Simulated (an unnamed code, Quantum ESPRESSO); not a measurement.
# honeycomb SbBi, layer by layer, part 7 of 8

Wanted: polarisability and band edges of honeycomb SbBi, layer by layer.

Quantum ESPRESSO 7.5; plane-wave DFT, PBE, GBRV ultrasoft pseudopotentials; geometry by the unnamed code with PAW datasets.

So far. Step 13 (Electrostatic potential, 2 layers): The slope in the vacuum is 0.100 eV/Å for an applied 0.10 V/Å, as it should be. Step 14 (Bands along a path, 2 layers: no field): Along this path the valence top lies at Γ and the conduction bottom between Γ and M.

## Step 20: Electrostatic potential, 3 layers

n3.f1.pot.in reads:

```
&inputpp
  prefix = 'n3.f1'
  outdir = './out'
  filplot = 'n3.f1.pot.dat'
  plot_num = 11
/
```

On the command line:

```sh
$ OMP_NUM_THREADS=1 mpirun -n 4 pp.x -in n3.f1.pot.in > n3.f1.pot.out
```

This step gave:

```
slope of the potential above                                          : 0.1002 eV/Å
upper vacuum line continued to the top atoms, over the valence top    : 4.582 eV
slope of the potential below                                          : 0.09956 eV/Å
lower vacuum line continued to the bottom atoms, over the valence top : 3.759 eV
```

The slope in the vacuum is 0.100 eV/Å for an applied 0.10 V/Å, as it should be.

## Step 21: Band structure, 3 layers: no field

n3.f0.bands.in reads:

```
&control
  prefix = 'n3.f0.bands'
  outdir = './out'
  pseudo_dir = './pseudo'
  calculation = 'bands'
  tefield = .true.
  dipfield = .true.
/
&system
  ibrav = 0
  nat = 6
  ntyp = 2
  ecutwfc = 40
  ecutrho = 200
  occupations = 'smearing'
  smearing = 'fd'
  degauss = 0.004
  edir = 3
  emaxpos = 0.97
  eopreg = 0.04
  eamp = 0.0
  nbnd = 49
/
&electrons
  conv_thr = 1e-07
  mixing_beta = 0.4
  electron_maxstep = 120
  mixing_mode = 'local-TF'
/
ATOMIC_SPECIES
  Bi  208.9804  bi_pbe_v1.uspp.F.UPF
  Sb  121.7600  sb_pbe_v1.4.uspp.F.UPF
CELL_PARAMETERS angstrom
  4.20722985773764 0.00000000000000 -0.00000000000000
  -2.10361492886882 3.64356793636119 0.00000000000000
  -0.00000000000000 -0.00000000000000 28.67000000000000
ATOMIC_POSITIONS crystal
  Bi  0.666666666667 0.333333333333 0.278873411681
  Sb  0.333333333333 0.666666666667 0.337576060800
  Bi  0.333333333333 0.666666666667 0.470657506366
  Sb  0.666666666667 0.333333333333 0.529428622866
  Bi  0.666666666667 0.333333333333 0.662250611542
  Sb  0.333333333333 0.666666666667 0.721213786745
K_POINTS crystal_b
4
  0.0000000000 0.0000000000 0.0000000000 12
  0.5000000000 0.0000000000 0.0000000000 12
  0.3333333333 0.3333333333 0.0000000000 12
  0.0000000000 0.0000000000 0.0000000000 1
```

On the command line:

```sh
$ cp -r out/n3.f0.save out/n3.f0.bands.save
$ cp out/n3.f0.xml out/n3.f0.bands.xml
$ OMP_NUM_THREADS=1 mpirun -n 4 pw.x -nk 4 -in n3.f0.bands.in > n3.f0.bands.out
```

What it wrote:

```text
[banner, memory and clock lines left out]
Program PWSCF v.7.5 starts

          URL

     Presently no symmetry can be used with electric field

     Atomic positions and unit cell read from directory:
     ./out/n3.f0.bands.save/

     G-vector sticks info

     bravais-lattice index     =            0
     lattice parameter (alat)  =       7.9505  a.u.
     unit-cell volume          =    2965.8379 (a.u.)^3
     number of atoms/cell      =            6
     number of atomic types    =            2
     number of electrons       =        90.00
     number of Kohn-Sham states=           49
     kinetic-energy cutoff     =      40.0000  Ry
     charge density cutoff     =     200.0000  Ry
     Exchange-correlation=  SLA  PW   PBX  PBC
                           (   1   4   3   4   0   0   0)

     celldm(1)=   7.950512  celldm(2)=   0.000000  celldm(3)=   0.000000
     celldm(4)=   0.000000  celldm(5)=   0.000000  celldm(6)=   0.000000

     crystal axes: (cart. coord. in units of alat)
               a(1) = (   1.000000   0.000000  -0.000000 )
               a(2) = (  -0.500000   0.866025   0.000000 )
               a(3) = (  -0.000000  -0.000000   6.814460 )

     reciprocal axes: (cart. coord. in units 2 pi/alat)
               b(1) = (  1.000000  0.577350  0.000000 )
               b(2) = (  0.000000  1.154701  0.000000 )
               b(3) = (  0.000000  0.000000  0.146747 )

     PseudoPot. # 1 for Bi read from file:
     ./pseudo/bi_pbe_v1.uspp.F.UPF
     Pseudo is Ultrasoft + core correction, Zval = 15.0
     Generated by new atomic code, or converted to UPF format
     Using radial grid of  899 points,  6 beta functions with:
                l(1) =   0
                l(2) =   0
                l(3) =   1
                l(4) =   1
                l(5) =   2
                l(6) =   2
     Q(r) pseudized with  6 coefficients,  rinner =    1.000   1.000   1.000
                                                       1.000   1.000

     PseudoPot. # 2 for Sb read from file:
     ./pseudo/sb_pbe_v1.4.uspp.F.UPF
     Pseudo is Ultrasoft + core correction, Zval = 15.0
     Generated by new atomic code, or converted to UPF format
     Using radial grid of  891 points,  6 beta functions with:
                l(1) =   0
                l(2) =   0
                l(3) =   1
                l(4) =   1
                l(5) =   2
                l(6) =   2
     Q(r) pseudized with  8 coefficients,  rinner =    1.350   1.350   1.350
                                                       1.350   1.350

     atomic species   valence    mass     pseudopotential
     Bi               15.00   208.98040     Bi( 1.00)
     Sb               15.00   121.76000     Sb( 1.00)

     No symmetry found

   Cartesian axes

     site n.     atom                  positions (alat units)
         1        Bi     tau(   1) = (   0.5000000   0.2886751   1.9003717  )
         2        Sb     tau(   2) = (  -0.0000000   0.5773503   2.3003986  )
         3        Bi     tau(   3) = (  -0.0000000   0.5773503   3.2072768  )
         4        Sb     tau(   4) = (   0.5000000   0.2886751   3.6077702  )
         5        Bi     tau(   5) = (   0.5000000   0.2886751   4.5128804  )
         6        Sb     tau(   6) = (  -0.0000000   0.5773503   4.9146826  )

     number of k points=    37  Fermi-Dirac smearing, width (Ry)=  0.0040
                       cart. coord. in units 2pi/alat
        k(    1) = (   0.0000000   0.0000000   0.0000000), wk =   0.0540541
        k(    2) = (   0.0416667   0.0240563   0.0000000), wk =   0.0540541
        k(    3) = (   0.0833333   0.0481125   0.0000000), wk =   0.0540541
        k(    4) = (   0.1250000   0.0721688   0.0000000), wk =   0.0540541
        k(    5) = (   0.1666667   0.0962250   0.0000000), wk =   0.0540541
        k(    6) = (   0.2083333   0.1202813   0.0000000), wk =   0.0540541
        k(    7) = (   0.2500000   0.1443376   0.0000000), wk =   0.0540541
        k(    8) = (   0.2916667   0.1683938   0.0000000), wk =   0.0540541
        k(    9) = (   0.3333333   0.1924501   0.0000000), wk =   0.0540541
        k(   10) = (   0.3750000   0.2165064   0.0000000), wk =   0.0540541
        k(   11) = (   0.4166667   0.2405626   0.0000000), wk =   0.0540541
        k(   12) = (   0.4583333   0.2646189   0.0000000), wk =   0.0540541
        k(   13) = (   0.5000000   0.2886751   0.0000000), wk =   0.0540541
        k(   14) = (   0.4861111   0.3127314   0.0000000), wk =   0.0540541
        k(   15) = (   0.4722222   0.3367877   0.0000000), wk =   0.0540541
        k(   16) = (   0.4583333   0.3608439   0.0000000), wk =   0.0540541
        k(   17) = (   0.4444444   0.3849002   0.0000000), wk =   0.0540541
        k(   18) = (   0.4305556   0.4089564   0.0000000), wk =   0.0540541
        k(   19) = (   0.4166667   0.4330127   0.0000000), wk =   0.0540541
        k(   20) = (   0.4027778   0.4570690   0.0000000), wk =   0.0540541
        k(   21) = (   0.3888889   0.4811252   0.0000000), wk =   0.0540541
        k(   22) = (   0.3750000   0.5051815   0.0000000), wk =   0.0540541
        k(   23) = (   0.3611111   0.5292377   0.0000000), wk =   0.0540541
        k(   24) = (   0.3472222   0.5532940   0.0000000), wk =   0.0540541
        k(   25) = (   0.3333333   0.5773503   0.0000000), wk =   0.0540541
        k(   26) = (   0.3055556   0.5292377   0.0000000), wk =   0.0540541
        k(   27) = (   0.2777778   0.4811252   0.0000000), wk =   0.0540541
        k(   28) = (   0.2500000   0.4330127   0.0000000), wk =   0.0540541
        k(   29) = (   0.2222222   0.3849002   0.0000000), wk =   0.0540541
        k(   30) = (   0.1944444   0.3367877   0.0000000), wk =   0.0540541
        k(   31) = (   0.1666667   0.2886751   0.0000000), wk =   0.0540541
        k(   32) = (   0.1388889   0.2405626   0.0000000), wk =   0.0540541
        k(   33) = (   0.1111111   0.1924501   0.0000000), wk =   0.0540541
        k(   34) = (   0.0833333   0.1443376   0.0000000), wk =   0.0540541
        k(   35) = (   0.0555556   0.0962250   0.0000000), wk =   0.0540541
        k(   36) = (   0.0277778   0.0481125   0.0000000), wk =   0.0540541
        k(   37) = (   0.0000000   0.0000000   0.0000000), wk =   0.0540541

     Dense  grid:   141477 G-vectors     FFT dimensions: (  36,  36, 243)

     Smooth grid:   101157 G-vectors     FFT dimensions: (  36,  36, 225)

     Check: negative core charge=   -0.000005

     The potential is recalculated from file :
     ./out/n3.f0.bands.save/charge-density

     negative rho (up, down):  1.403E-01 0.000E+00

     Adding external electric field

     Computed dipole along edir(3) :
        Dipole               -0.1768 Ry au,         -0.4494 Debye
[...]
-8.1826  -6.8964  -6.6148  -6.2742  -1.7773  -1.4966  -1.1507  -0.8890
    -0.5324  -0.4604   0.1570   0.1777   0.6427   2.8122   3.3265   3.8807
     4.1490

          k = 0.3611 0.5292 0.0000 ( 12702 PWs)   bands (ev):

   -26.9675 -26.9662 -26.9465 -26.9457 -26.9303 -26.6777 -26.6764 -26.6602
   -26.6594 -26.6460 -26.3705 -26.3691 -26.3426 -26.3419 -26.3236 -20.8683
   -20.8515 -20.8339 -20.8314 -20.8059 -20.6142 -20.5964 -20.5843 -20.5808
   -20.5652 -20.3108 -20.2933 -20.2814 -20.2781 -20.2604  -8.6941  -8.4612
    -8.1508  -6.9191  -6.6382  -6.2988  -1.8196  -1.5404  -1.1988  -0.8739
    -0.5466  -0.4627   0.1460   0.2085   0.5840   2.7360   3.2440   3.7968
     4.1985

          k = 0.3472 0.5533 0.0000 ( 12718 PWs)   bands (ev):

   -26.9672 -26.9664 -26.9465 -26.9458 -26.9303 -26.6774 -26.6766 -26.6601
   -26.6594 -26.6460 -26.3702 -26.3694 -26.3426 -26.3419 -26.3236 -20.8679
   -20.8518 -20.8333 -20.8320 -20.8059 -20.6139 -20.5966 -20.5836 -20.5815
   -20.5652 -20.3106 -20.2936 -20.2808 -20.2788 -20.2605  -8.6697  -8.4384
    -8.1287  -6.9359  -6.6555  -6.3170  -1.8498  -1.5711  -1.2314  -0.8419
    -0.5743  -0.4480   0.1167   0.2699   0.5183   2.6879   3.1935   3.7462
     4.2613

          k = 0.3333 0.5774 0.0000 ( 12738 PWs)   bands (ev):

   -26.9671 -26.9665 -26.9465 -26.9458 -26.9302 -26.6773 -26.6768 -26.6601
   -26.6594 -26.6460 -26.3701 -26.3695 -26.3426 -26.3419 -26.3236 -20.8678
   -20.8520 -20.8327 -20.8327 -20.8059 -20.6138 -20.5967 -20.5833 -20.5819
   -20.5652 -20.3105 -20.2937 -20.2804 -20.2791 -20.2605  -8.6605  -8.4299
    -8.1205  -6.9425  -6.6623  -6.3241  -1.8609  -1.5823  -1.2431  -0.8222
    -0.5922  -0.4382   0.1032   0.3085   0.4780   2.6715   3.1768   3.7296
     4.3197

          k = 0.3056 0.5292 0.0000 ( 12708 PWs)   bands (ev):

   -26.9675 -26.9662 -26.9465 -26.9458 -26.9303 -26.6776 -26.6765 -26.6602
   -26.6594 -26.6460 -26.3705 -26.3692 -26.3426 -26.3419 -26.3236 -20.8682
   -20.8516 -20.8338 -20.8315 -20.8059 -20.6141 -20.5965 -20.5841 -20.5811
   -20.5652 -20.3107 -20.2934 -20.2813 -20.2783 -20.2604  -8.7036  -8.4700
    -8.1594  -6.9092  -6.6280  -6.2882  -1.8123  -1.5333  -1.1932  -0.9163
    -0.5437  -0.4608   0.1733   0.1747   0.6260   2.7347   3.2395   3.7897
     4.1329

          k = 0.2778 0.4811 0.0000 ( 12708 PWs)   bands (ev):

   -26.9680 -26.9660 -26.9465 -26.9457 -26.9304 -26.6782 -26.6763 -26.6602
   -26.6593 -26.6461 -26.3710 -26.3689 -26.3426 -26.3418 -26.3238 -20.8689
   -20.8511 -20.8346 -20.8305 -20.8062 -20.6145 -20.5960 -20.5852 -20.5803
   -20.5653 -20.3112 -20.2929 -20.2822 -20.2775 -20.2606  -8.8347  -8.5938
    -8.2802  -6.8025  -6.5184  -6.1745  -1.6649  -1.3853  -1.0869  -1.0434
    -0.6733  -0.3479   0.0194   0.3540   0.8680   2.9088   3.4083   3.8550
     3.9720

          k = 0.2500 0.4330 0.0000 ( 12698 PWs)   bands (ev):

   -26.9685 -26.9659 -26.9466 -26.9456 -26.9306 -26.6787 -26.6762 -26.6603
   -26.6592 -26.6463 -26.3716 -26.3689 -26.3426 -26.3417 -26.3240 -20.8696
   -20.8508 -20.8350 -20.8296 -20.8068 -20.6146 -20.5956 -20.5859 -20.5799
   -20.5656 -20.3115 -20.2926 -20.2829 -20.2770 -20.2610  -9.0332  -8.7854
    -8.4682  -6.6359  -6.3468  -5.9974  -1.4261  -1.2390  -1.1455  -0.8293
    -0.7989  -0.3635   0.0534   0.5771   1.1331   3.1630   3.6033   3.6549
     4.1894

          k = 0.2222 0.3849 0.0000 ( 12702 PWs)   bands (ev):

   -26.9690 -26.9661 -26.9465 -26.9455 -26.9309 -26.6791 -26.6764 -26.6603
   -26.6591 -26.6466 -26.3721 -26.3691 -26.3426 -26.3416 -26.3243 -20.8699
   -20.8511 -20.8349 -20.8288 -20.8078 -20.6144 -20.5956 -20.5861 -20.5799
   -20.5665 -20.3113 -20.2926 -20.2830 -20.2768 -20.2619  -9.2678  -9.0149
    -8.6950  -6.4410  -6.1441  -5.7875  -1.3271  -1.1077  -0.9284  -0.8251
    -0.4823  -0.4502   0.2044   0.8012   1.4006   3.4023   3.4590   3.8961
     4.1660

          k = 0.1944 0.3368 0.0000 ( 12700 PWs)   bands (ev):

   -26.9694 -26.9666 -26.9464 -26.9454 -26.9314 -26.6795 -26.6768 -26.6602
   -26.6591 -26.6471 -26.3725 -26.3695 -26.3424 -26.3416 -26.3247 -20.8697
   -20.8521 -20.8343 -20.8281 -20.8093 -20.6136 -20.5961 -20.5859 -20.5799
   -20.5680 -20.3107 -20.2932 -20.2827 -20.2767 -20.2634  -9.5121  -9.2559
    -8.9339  -6.2510  -5.9426  -5.5763  -1.3154  -0.9335  -0.7293  -0.4770
    -0.4388  -0.1012   0.3379   0.9968   1.6514   3.2711   3.7315   3.8979
     4.2355

          k = 0.1667 0.2887 0.0000 ( 12670 PWs)   bands (ev):

   -26.9697 -26.9671 -26.9463 -26.9454 -26.9319 -26.6798 -26.6773 -26.6601
   -26.6591 -26.6476 -26.3728 -26.3701 -26.3423 -26.3415 -26.3252 -20.8691
   -20.8537 -20.8331 -20.8275 -20.8111 -20.6125 -20.5971 -20.5852 -20.5798
   -20.5698 -20.3096 -20.2944 -20.2819 -20.2765 -20.2652  -9.7473  -9.4888
    -9.1655  -6.0925  -5.7685  -5.3897  -1.1829  -0.8225  -0.3910  -0.2969
    -0.0252   0.3181   0.4293   1.1414   1.8670   3.2269   3.7546   3.9456
     4.3898

          k = 0.1389 0.2406 0.0000 ( 12658 PWs)   bands (ev):

   -26.9700 -26.9679 -26.9461 -26.9454 -26.9324 -26.6800 -26.6780 -26.6599
   -26.6591 -26.6481 -26.3731 -26.3709 -26.3421 -26.3415 -26.3258 -20.8682
   -20.8558 -20.8316 -20.8269 -20.8131 -20.6111 -20.5987 -20.5841 -20.5797
   -20.5719 -20.3084 -20.2961 -20.2807 -20.2763 -20.2673  -9.9607  -9.7008
    -9.3765  -5.9791  -5.6371  -5.2439  -0.9212  -0.5840  -0.1775   0.1295
     0.3717   0.5146   0.7727   1.2270   2.0320   3.2631   3.7109   3.9615
     4.4015

          k = 0.1111 0.1925 0.0000 ( 12616 PWs)   bands (ev):

   -26.9702 -26.9686 -26.9459 -26.9454 -26.9329 -26.6802 -26.6787 -26.6597
   -26.6591 -26.6486 -26.3733 -26.3717 -26.3419 -26.3414 -26.3263 -20.8671
   -20.8582 -20.8299 -20.8264 -20.8149 -20.6096 -20.6007 -20.5827 -20.5795
   -20.5739 -20.3070 -20.2981 -20.2793 -20.2761 -20.2692 -10.1439  -9.8829
    -9.5580  -5.9107  -5.5510  -5.1432  -0.5410  -0.2270   0.1026   0.4281
     0.6327   0.8826   1.1769   1.2925   2.1385   3.3608   3.6920   3.9340
     4.3263

          k = 0.0833 0.1443 0.0000 ( 12592 PWs)   bands (ev):

   -26.9703 -26.9693 -26.9457 -26.9454 -26.9334 -26.6804 -26.6794 -26.6595
   -26.6592 -26.6491 -26.3734 -26.3724 -26.3417 -26.3414 -26.3268 -20.8660
   -20.8606 -20.8282 -20.8261 -20.8166 -20.6082 -20.6027 -20.5814 -20.5794
   -20.5757 -20.3057 -20.3002 -20.2779 -20.2759 -20.2709 -10.2911 -10.0295
    -9.7041  -5.8770  -5.5026  -5.0820  -0.0959   0.1946   0.2942   0.7543
     0.9971   1.2239   1.3004   1.6113   2.1899   3.4389   3.6548   3.9809
     4.2011

          k = 0.0556 0.0962 0.0000 ( 12572 PWs)   bands (ev):

   -26.9704 -26.9699 -26.9456 -26.9454 -26.9338 -26.6804 -26.6800 -26.6594
   -26.6592 -26.6495 -26.3735 -26.3730 -26.3416 -26.3414 -26.3271 -20.8651
   -20.8626 -20.8268 -20.8258 -20.8178 -20.6070 -20.6045 -20.5802 -20.5792
   -20.5770 -20.3046 -20.3021 -20.2767 -20.2757 -20.2722 -10.3985 -10.1365
    -9.8108  -5.8646  -5.4796  -5.0494   0.1104   0.5926   0.6993   1.2436
     1.2881   1.3335   1.5694   1.9051   2.1969   3.2183   3.7278   3.9719
     4.1474

          k = 0.0278 0.0481 0.0000 ( 12516 PWs)   bands (ev):

   -26.9704 -26.9703 -26.9455 -26.9454 -26.9340 -26.6805 -26.6804 -26.6593
   -26.6593 -26.6497 -26.3736 -26.3734 -26.3415 -26.3414 -26.3273 -20.8645
   -20.8638 -20.8258 -20.8256 -20.8186 -20.6063 -20.6056 -20.5794 -20.5791
   -20.5778 -20.3039 -20.3032 -20.2758 -20.2756 -20.2730 -10.4639 -10.2016
    -9.8758  -5.8620  -5.4707  -5.0348   0.1158   0.9147   1.1806   1.4720
     1.5755   1.7480   1.7768   2.0856   2.1603   2.8008   3.4710   3.8469
     4.1139

          k = 0.0000 0.0000 0.0000 ( 12517 PWs)   bands (ev):

   -26.9705 -26.9705 -26.9454 -26.9454 -26.9341 -26.6805 -26.6805 -26.6593
   -26.6593 -26.6498 -26.3736 -26.3736 -26.3414 -26.3414 -26.3274 -20.8643
   -20.8643 -20.8255 -20.8255 -20.8189 -20.6061 -20.6061 -20.5791 -20.5791
   -20.5781 -20.3037 -20.3037 -20.2756 -20.2756 -20.2733 -10.4858 -10.2234
    -9.8976  -5.8619  -5.4686  -5.0307   0.1111   0.9642   1.5312   1.5312
     1.8072   1.8072   2.0046   2.1452   2.1452   2.4959   3.2593   3.6321
     4.1951

     XML data file, pseudopotentials, collected wavefunctions

[key lines of the parts left out:]
Dipole field         -0.0007 Ry au,
```

Numbers from this step:

* dipole along the normal: -0.09356 e·Å
* valence top, on the run's zero: 2.197 eV
* conduction bottom, on the run's zero: 2.372 eV
* gap by band count: 0.1750 eV

(Continued in part 8 of 8.)

[Logs are printed without paths, hosts, clocks, repeated set-up lines and the standing remarks that a program may print on its own settings, such as how far it seeks lower states.]

[Hosts, paths, dates, database ids (printed as entryN), source tags and the programs' standing remarks are cut or masked in the printed files.]

[Maps of the electrostatic potential energy from the unnamed code leave out the sawtooth potential of an applied field or a dipole correction, so their vacuum need not be flat; planar profiles and work functions include it.]
